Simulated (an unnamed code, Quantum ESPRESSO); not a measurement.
**KBeI3 (Pm-3m): zone-centre phonons**

Aim: the zone-centre modes of KBeI3 (Pm-3m).

Method: DFT LDA, scalar-relativistic, plane waves, PseudoDojo norm-conserving pseudopotentials, in Quantum ESPRESSO 8.0 development, patched.

The structure was built from a prototype and need not be the compound's stable phase.

## Step 1: Set-up

The structure is cubic, space group Pm-3m (No. 221). Conventional cell: a = 5.141 Å, b = 5.141 Å, c = 5.141 Å, α = 90.00°, β = 90.00°, γ = 90.00°. Nearest to K lie 12 I at 3.64 Å. Nearest to Be lie 6 I at 2.57 Å. I has 2 Be at 2.57 Å and 4 K at 3.64 Å nearest. Farther neighbours and most contacts between anions are not listed.

As a file:

```cif
data_structure
_symmetry_space_group_name_H-M 'P 1'
_symmetry_Int_Tables_number 1
_cell_length_a 5.1410
_cell_length_b 5.1410
_cell_length_c 5.1410
_cell_angle_alpha 90.000
_cell_angle_beta 90.000
_cell_angle_gamma 90.000
_cell_volume 135.88
loop_
_atom_site_label
_atom_site_type_symbol
_atom_site_fract_x
_atom_site_fract_y
_atom_site_fract_z
_atom_site_occupancy
K1 K 0.00000 0.00000 0.00000 1
Be2 Be 0.50000 0.50000 0.50000 1
I3 I 0.50000 0.50000 0.00000 1
I4 I 0.50000 0.00000 0.50000 1
I5 I 0.00000 0.50000 0.50000 1
```

## Step 2: A probe with smearing

A cheap run with smearing and empty bands tells whether the crystal has a gap, which decides between fixed occupations and smearing later on.

The input, probe.in:

```
&CONTROL
  calculation = 'scf'
  prefix      = 'x'
  outdir      = './tmp'
  pseudo_dir  = './pseudo'
  tprnfor     = .true.
  tstress     = .true.
  verbosity   = 'high'
/
&SYSTEM
  ibrav       = 1
  celldm(1)   = 9.71508201
  nat         = 5
  ntyp        = 3
  ecutwfc     = 88.0
  occupations = 'smearing'
  smearing    = 'gaussian'
  degauss     = 0.01
/
&ELECTRONS
  conv_thr         = 1.0d-07
  mixing_beta      = 0.7
  electron_maxstep = 100
/
ATOMIC_SPECIES
 K      39.0983  K.upf
 Be      9.0122  Be.upf
 I     126.9045  I.upf
ATOMIC_POSITIONS crystal
 K      0.000000000   0.000000000   0.000000000
 Be     0.500000000   0.500000000   0.500000000
 I      0.500000000   0.500000000   0.000000000
 I      0.500000000   0.000000000   0.500000000
 I      0.000000000   0.500000000   0.500000000
K_POINTS automatic
 4 4 4 0 0 0
```

On the command line:

```console
OMP_NUM_THREADS=1 mpirun -n 4 pw.x -nk 4 -in probe.in > probe.out
```

What it wrote:

```text
[banners, grids, parts of the stress and lines that vanish by symmetry left out]
Program PWSCF v.8.0dev
     bravais-lattice index     =            1
     lattice parameter (alat)  =       9.7151  a.u.
[...]
kinetic-energy cutoff     =      88.0000  Ry
     charge density cutoff     =     352.0000  Ry
     scf convergence threshold =      1.0E-07
[...]
Exchange-correlation= SLA-PW-NOGX-NOGC
                           (   1   4   0   0   0   0   0)
[...]
48 Sym. Ops., with inversion, found
[...]
(     0          1          0      )
                  (     0          0          1      )
[...]
(  0.0000000  1.0000000  0.0000000 )
                  (  0.0000000  0.0000000  1.0000000 )
[...]
(     0         -1          0      )
                  (     0          0          1      )
[...]
( -1.0000000  0.0000000  0.0000000 )
                  (  0.0000000  1.0000000  0.0000000 )
[...]
number of k points=    10  Gaussian smearing, width (Ry)=  0.0100
[...]
End of self-consistent calculation
[...]
the Fermi energy is     6.2193 ev
!    total energy              =    -165.81303841 Ry
[...]
convergence has been achieved in   6 iterations
[...]
atom    1 type  1   force =     0.00000000    0.00000000    0.00000000
     atom    2 type  2   force =     0.00000000    0.00000000    0.00000000
     atom    3 type  3   force =     0.00000000    0.00000000    0.00000000
     atom    4 type  3   force =     0.00000000    0.00000000    0.00000000
     atom    5 type  3   force =     0.00000000    0.00000000    0.00000000
[...]
Total force =     0.000000     Total SCF correction =     0.000000
[...]
total   stress  (Ry/bohr**3)                   (kbar)     P=       44.93
[...]
XML data file, charge density, pseudopotentials, collected wavefunctions

   JOB DONE.
```

Elapsed: 11 s, on 4 MPI ranks of Arm Neoverse V2, shared host.

Read from the output:

```yaml
volume_per_atom: 27.18 Å³
pressure: 4.493 GPa
gap_on_the_k_mesh: 0 eV
```

No gap opens on this mesh, so smearing is kept; the start stands at 4.5 GPa.

## Step 3: Relaxing the cell and atoms

The relaxation runs at a cutoff a fifth above that of the response, since stress converges more slowly with the basis than frequencies do. Forces and stress are brought to rest with tight thresholds.

The input, relax.in:

```
&CONTROL
  calculation   = 'vc-relax'
  prefix        = 'x'
  outdir        = './tmp'
  pseudo_dir    = './pseudo'
  tprnfor       = .true.
  tstress       = .true.
  forc_conv_thr = 2.0d-05
  etot_conv_thr = 1.0d-07
  nstep         = 40
/
&SYSTEM
  ibrav       = 1
  celldm(1)   = 9.71508201
  nat         = 5
  ntyp        = 3
  ecutwfc     = 106
  occupations = 'smearing'
  smearing    = 'mv'
  degauss     = 0.02
/
&ELECTRONS
  conv_thr         = 1.0d-11
  mixing_beta      = 0.7
  electron_maxstep = 100
/
&IONS
/
&CELL
  press_conv_thr = 0.2
/
ATOMIC_SPECIES
 K      39.0983  K.upf
 Be      9.0122  Be.upf
 I     126.9045  I.upf
ATOMIC_POSITIONS crystal
 K      0.000000000   0.000000000   0.000000000
 Be     0.500000000   0.500000000   0.500000000
 I      0.500000000   0.500000000   0.000000000
 I      0.500000000   0.000000000   0.500000000
 I      0.000000000   0.500000000   0.500000000
K_POINTS automatic
 6 6 6 0 0 0
```

On the command line:

```console
OMP_NUM_THREADS=1 mpirun -n 4 pw.x -nk 4 -in relax.in > relax.out
```

What it wrote:

```text
[banners, grids, parts of the stress and lines that vanish by symmetry left out]
[banner, memory and clock lines left out]
Program PWSCF v.8.0dev

[...]
kinetic-energy cutoff     =     106.0000  Ry
     charge density cutoff     =     424.0000  Ry
     scf convergence threshold =      1.0E-11
[...]
energy convergence thresh.=      1.0E-07
     force convergence thresh. =      2.0E-05
     press convergence thresh. =      2.0E-01
     Exchange-correlation= SLA-PW-NOGX-NOGC
                           (   1   4   0   0   0   0   0)
[...]
48 Sym. Ops., with inversion, found
[...]
number of k points=    20  Marzari-Vanderbilt smearing, width (Ry)=  0.0200
[...]
c_bands: 1 eigenvalues not converged on the other pools
[...]
c_bands: 1 eigenvalues not converged on the other pools
[...]
End of self-consistent calculation
[...]
the Fermi energy is     6.0458 ev
!    total energy              =    -165.81228836 Ry
[...]
convergence has been achieved in  10 iterations
[...]
atom    1 type  1   force =     0.00000000    0.00000000    0.00000000
     atom    2 type  2   force =     0.00000000    0.00000000    0.00000000
     atom    3 type  3   force =     0.00000000    0.00000000    0.00000000
     atom    4 type  3   force =     0.00000000    0.00000000    0.00000000
     atom    5 type  3   force =     0.00000000    0.00000000    0.00000000
     Total force =     0.000000     Total SCF correction =     0.000000
[...]
total   stress  (Ry/bohr**3)                   (kbar)     P=       44.04
[...]
number of bfgs steps    =   0
[...]
CELL_PARAMETERS (alat=  9.71508201)
[...]
ATOMIC_POSITIONS (crystal)
K                0.0000000000        0.0000000000        0.0000000000
Be               0.5000000000        0.5000000000        0.5000000000
I                0.5000000000        0.5000000000        0.0000000000
I                0.5000000000        0.0000000000        0.5000000000
[...]
New effective cutoffs (rho, wfc):  417.44  104.43
[...]
End of self-consistent calculation
[...]
the Fermi energy is     5.7580 ev
!    total energy              =    -165.81773317 Ry
[...]
convergence has been achieved in   7 iterations
[...]
atom    1 type  1   force =     0.00000000    0.00000000    0.00000000
     atom    2 type  2   force =     0.00000000    0.00000000    0.00000000
     atom    3 type  3   force =     0.00000000    0.00000000    0.00000000
     atom    4 type  3   force =     0.00000000    0.00000000    0.00000000
     atom    5 type  3   force =     0.00000000    0.00000000    0.00000000
     Total force =     0.000000     Total SCF correction =     0.000000
[...]
total   stress  (Ry/bohr**3)                   (kbar)     P=       33.38
[...]
number of bfgs steps    =   1
[...]
CELL_PARAMETERS (alat=  9.71508201)
[...]
ATOMIC_POSITIONS (crystal)
[...]
New effective cutoffs (rho, wfc):  410.70  102.74
[...]
End of self-consistent calculation
[...]
the Fermi energy is     5.4517 ev
!    total energy              =    -165.82214014 Ry
[...]
convergence has been achieved in   9 iterations
[...]
atom    1 type  1   force =     0.00000000    0.00000000    0.00000000
     atom    2 type  2   force =     0.00000000    0.00000000    0.00000000
[...]
number of bfgs steps    =   3
[...]
CELL_PARAMETERS (alat=  9.71508201)
[...]
ATOMIC_POSITIONS (crystal)
[...]
New effective cutoffs (rho, wfc):  394.53   98.70
[...]
End of self-consistent calculation
[...]
the Fermi energy is     4.7309 ev
!    total energy              =    -165.82670045 Ry
[...]
convergence has been achieved in   9 iterations
[...]
Total force =     0.000000     Total SCF correction =     0.000000
[...]
total   stress  (Ry/bohr**3)                   (kbar)     P=        0.85
[...]
number of bfgs steps    =   4
[...]
CELL_PARAMETERS (alat=  9.71508201)
[...]
ATOMIC_POSITIONS (crystal)
[...]
New effective cutoffs (rho, wfc):  393.85   98.53
[...]
End of self-consistent calculation
[...]
the Fermi energy is     4.7011 ev
!    total energy              =    -165.82670842 Ry
[...]
convergence has been achieved in   7 iterations
[...]
Total force =     0.000000     Total SCF correction =     0.000000
[...]
total   stress  (Ry/bohr**3)                   (kbar)     P=        0.04
[...]
number of bfgs steps    =   5
[...]
CELL_PARAMETERS (alat=  9.71508201)
[...]
ATOMIC_POSITIONS (crystal)
[...]
New effective cutoffs (rho, wfc):  393.82   98.52
[...]
End of self-consistent calculation
[...]
the Fermi energy is     4.6997 ev
!    total energy              =    -165.82670844 Ry
[...]
convergence has been achieved in   5 iterations
[...]
atom    3 type  3   force =     0.00000000    0.00000000    0.00000000
     atom    4 type  3   force =     0.00000000    0.00000000    0.00000000
     atom    5 type  3   force =     0.00000000    0.00000000    0.00000000
     Total force =     0.000000     Total SCF correction =     0.000000
[...]
total   stress  (Ry/bohr**3)                   (kbar)     P=        0.00
[...]
bfgs converged in   7 scf cycles and   6 bfgs steps
[...]
End of BFGS Geometry Optimization
     Final enthalpy           =    -165.8267084411 Ry
     File ./tmp/x.bfgs deleted, as requested
[...]
CELL_PARAMETERS (alat=  9.71508201)
[...]
ATOMIC_POSITIONS (crystal)
[...]
I                0.5000000000        0.0000000000        0.5000000000
I                0.0000000000        0.5000000000        0.5000000000
[...]
Final scf calculation at the relaxed structure.
[...]
kinetic-energy cutoff     =     106.0000  Ry
     charge density cutoff     =     424.0000  Ry
     scf convergence threshold =      1.0E-13
[...]
press convergence thresh. =      2.0E-01
     Exchange-correlation= SLA-PW-NOGX-NOGC
                           (   1   4   0   0   0   0   0)
[...]
48 Sym. Ops., with inversion, found
[...]
number of k points=    20  Marzari-Vanderbilt smearing, width (Ry)=  0.0200
[...]
c_bands: 1 eigenvalues not converged on the other pools
[...]
c_bands: 1 eigenvalues not converged on the other pools
[...]
End of self-consistent calculation
[...]
the Fermi energy is     4.6997 ev
!    total energy              =    -165.82671436 Ry
[...]
convergence has been achieved in  11 iterations
[...]
atom    1 type  1   force =     0.00000000    0.00000000    0.00000000
     atom    2 type  2   force =     0.00000000    0.00000000    0.00000000
     atom    3 type  3   force =     0.00000000    0.00000000    0.00000000
     atom    4 type  3   force =     0.00000000    0.00000000    0.00000000
     atom    5 type  3   force =     0.00000000    0.00000000    0.00000000
     Total force =     0.000000     Total SCF correction =     0.000000
[...]
total   stress  (Ry/bohr**3)                   (kbar)     P=        0.00
[...]
XML data file, charge density, pseudopotentials, collected wavefunctions
```

Elapsed: 3.1 min, on 4 MPI ranks; 12 min of CPU time.

The steps of the relaxation:

| step | energy less that of the first step (eV) | largest force (eV/Å) | pressure (GPa) | volume (Å³) |
| --- | --- | --- | --- | --- |
| 1 | 0.0000 | 0.0000 | 4.40 | 135.88 |
| 2 | -0.0741 | 0.0000 | 3.34 | 138.95 |
| 3 | -0.1340 | 0.0000 | 2.28 | 142.38 |
| 4 | -0.1853 | 0.0000 | 0.89 | 147.64 |
| 5 | -0.1961 | 0.0000 | 0.08 | 151.23 |
| 6 | -0.1962 | 0.0000 | 0.00 | 151.62 |
| 7 | -0.1962 | 0.0000 | 0.00 | 151.64 |
| 8 | -0.1963 | 0.0000 | 0.00 | 151.64 |

| conventional cell, symmetrised | before | after | change |
| --- | --- | --- | --- |
| a (Å) | 5.141 | 5.333 | +3.7 % |
| b (Å) | 5.141 | 5.333 | +3.7 % |
| c (Å) | 5.141 | 5.333 | +3.7 % |
| volume (Å³/atom) | 27.18 | 30.33 | +11.6 % |

The relaxed structure:

```cif
data_structure
_symmetry_space_group_name_H-M 'P 1'
_symmetry_Int_Tables_number 1
_cell_length_a 5.3326
_cell_length_b 5.3326
_cell_length_c 5.3326
_cell_angle_alpha 90.000
_cell_angle_beta 90.000
_cell_angle_gamma 90.000
_cell_volume 151.64
loop_
_atom_site_label
_atom_site_type_symbol
_atom_site_fract_x
_atom_site_fract_y
_atom_site_fract_z
_atom_site_occupancy
K1 K 0.00000 0.00000 0.00000 1
Be2 Be 0.50000 0.50000 0.50000 1
I3 I 0.50000 0.50000 0.00000 1
I4 I 0.50000 0.00000 0.50000 1
I5 I 0.00000 0.50000 0.50000 1
```

The last row of the table of steps is pw.x's closing run on a basis chosen anew for the final cell, so its energy can jump.

This step gave:

```
volume per atom : 30.33 Å³
pressure        : 0 GPa
```

The volume changes by +11.6 % from the cell with which this run began.

## Step 4: Ground state

Perturbation theory inherits every error of the wavefunctions, so the threshold is set near the limit of the arithmetic. Smearing stays on, as the first look found no gap above 0.3 eV.

The input, scf.in:

```
&CONTROL
  calculation = 'scf'
  prefix      = 'x'
  outdir      = './tmp'
  pseudo_dir  = './pseudo'
  tprnfor     = .true.
  tstress     = .true.
/
&SYSTEM
  ibrav       = 1
  celldm(1)   = 10.07716238
  nat         = 5
  ntyp        = 3
  ecutwfc     = 88.0
  occupations = 'smearing'
  smearing    = 'mv'
  degauss     = 0.02
/
&ELECTRONS
  conv_thr         = 1.0d-12
  mixing_beta      = 0.7
  electron_maxstep = 100
/
ATOMIC_SPECIES
 K      39.0983  K.upf
 Be      9.0122  Be.upf
 I     126.9045  I.upf
ATOMIC_POSITIONS crystal
 K      0.000000000   0.000000000   0.000000000
 Be     0.500000000   0.500000000   0.500000000
 I      0.500000000   0.500000000   0.000000000
 I      0.500000000   0.000000000   0.500000000
 I      0.000000000   0.500000000   0.500000000
K_POINTS automatic
 6 6 6 0 0 0
```

On the command line:

```console
OMP_NUM_THREADS=1 mpirun -n 4 pw.x -nk 4 -in scf.in > scf.out
```

What it wrote:

```text
[banners, grids, parts of the stress and lines that vanish by symmetry left out]
[banner, memory and clock lines left out]
Program PWSCF v.8.0dev

[...]
kinetic-energy cutoff     =      88.0000  Ry
     charge density cutoff     =     352.0000  Ry
     scf convergence threshold =      1.0E-12
[...]
Exchange-correlation= SLA-PW-NOGX-NOGC
                           (   1   4   0   0   0   0   0)
[...]
48 Sym. Ops., with inversion, found
[...]
number of k points=    20  Marzari-Vanderbilt smearing, width (Ry)=  0.0200
[...]
c_bands:  1 eigenvalues not converged
[...]
c_bands: 1 eigenvalues not converged on the other pools
[...]
End of self-consistent calculation
[...]
the Fermi energy is     4.6998 ev
!    total energy              =    -165.82666182 Ry
[...]
convergence has been achieved in  10 iterations
[...]
atom    1 type  1   force =     0.00000000    0.00000000    0.00000000
     atom    2 type  2   force =     0.00000000    0.00000000    0.00000000
     atom    3 type  3   force =     0.00000000    0.00000000    0.00000000
     atom    4 type  3   force =     0.00000000    0.00000000    0.00000000
     atom    5 type  3   force =     0.00000000    0.00000000    0.00000000
     Total force =     0.000000     Total SCF correction =     0.000000
[...]
total   stress  (Ry/bohr**3)                   (kbar)     P=       -0.07
[...]
XML data file, charge density, pseudopotentials, collected wavefunctions
```

Run time: 25 s. Hardware: 4 MPI ranks.

This step gave:

```
pressure : -0.007000 GPa
```

The cell stands at -0.0070 GPa, close enough for phonons.

[end of part 1 of 3]

[Host names and launcher messages were left out of these logs when they were recorded.]

[Logs are printed without paths, hosts, clocks, repeated set-up lines and the standing remarks that a program may print on its own settings, such as how far it seeks lower states.]

[Hosts, paths, dates, database ids (printed as entryN), source tags and the programs' standing remarks are cut or masked in the printed files.]
